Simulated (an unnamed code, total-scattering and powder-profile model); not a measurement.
# Cell from a noisy scan: BaNiI6

Simulated profile: kinematic lines, pseudo-Voigt shape with a Gaussian part from the instrument and a Lorentzian part 0.9λ/(D cos θ) + 4ε tan θ from the sample; no absorption or asymmetry.

Set-up: Mo Kα1+Kα2 X-rays, λ = 0.709319 Å (Kα1); 2° to 20° in steps of 0.01°; instrument width H² = U tan²θ + V tan θ + W with U = 0.013, V = -0.00372, W = 0.00605 deg²; strongest peak 100000 counts, Poisson noise, background 1 % of it at low angle. The phase is pure BaNiI6. A made-up structure: cell and coordinates come from a PBEsol relaxation of a made-up starting structure. Peaks picked from the smoothed scan:

```
2θ (°)  height  FWHM (°)
 6.532     2.1     0.091
 7.632    18.0     0.096
10.045    21.8     0.108
12.619   100.0     0.121
13.224     5.4     0.123
14.479    30.6     0.125
15.145    98.6     0.093
15.238    55.3     0.029
16.627     7.8     0.083
16.728     4.0     0.036
18.315     9.7     0.080
18.424     4.7     0.045
19.655    11.5     0.074
19.776     5.8     0.062
```

Picked widths are read at half the prominence, so those of peaks with close neighbours or at the end of the range are artefacts. Some picked peaks are Kα2 partners.

Q: What cell do the peaks give, and how far can it be trusted?

On hexagonal axes (1/d² = 4(h² + hk + k²)/(3a²) + l²/c²) the peaks free of neighbours at other d are 7.632° = 110, 10.045° = 021, 12.619° = 211, 14.479° = 003, 16.627° = 131, 18.315° = 401. Least squares on the picked positions gives a = 10.6700 Å, c = 8.4427 Å, r.m.s. 0.0042° in 2θ. The other picked peaks are weak, overlap or lie at the end of the range, and are left out of the fit. Where Kα1 and Kα2 aren't resolved the maximum lies above the Kα1 position, which biases the cell low.

The simulation used a = 10.6723 Å, c = 8.4436 Å in R-3m, with an ideal sample; 16 lines above 0.2 % of the strongest lie in the range and 14 maxima were picked. The fitted edges miss the true ones by up to 0.0024 Å.

All indices obey -h+k+l=3n, so the lattice is rhombohedrally centred (R). The space group sets no further condition on zones or rows. Absences alone leave R3, R-3, R32, R3m and R-3m; intensities must choose among them.

Cost of the run (unnamed code, cell relaxation, PBEsol, spin-polarised, BaNiI6, 8 atoms, k-mesh 4×4×4, cutoff 420 eV): 2 min of wall time on 4 threads of Intel Xeon Platinum 8488C (Sapphire Rapids), shared host.

[Logs are printed without paths, hosts, clocks, repeated set-up lines and the standing remarks that a program may print on its own settings, such as how far it seeks lower states.]

[A formula made up here can match a known compound.]
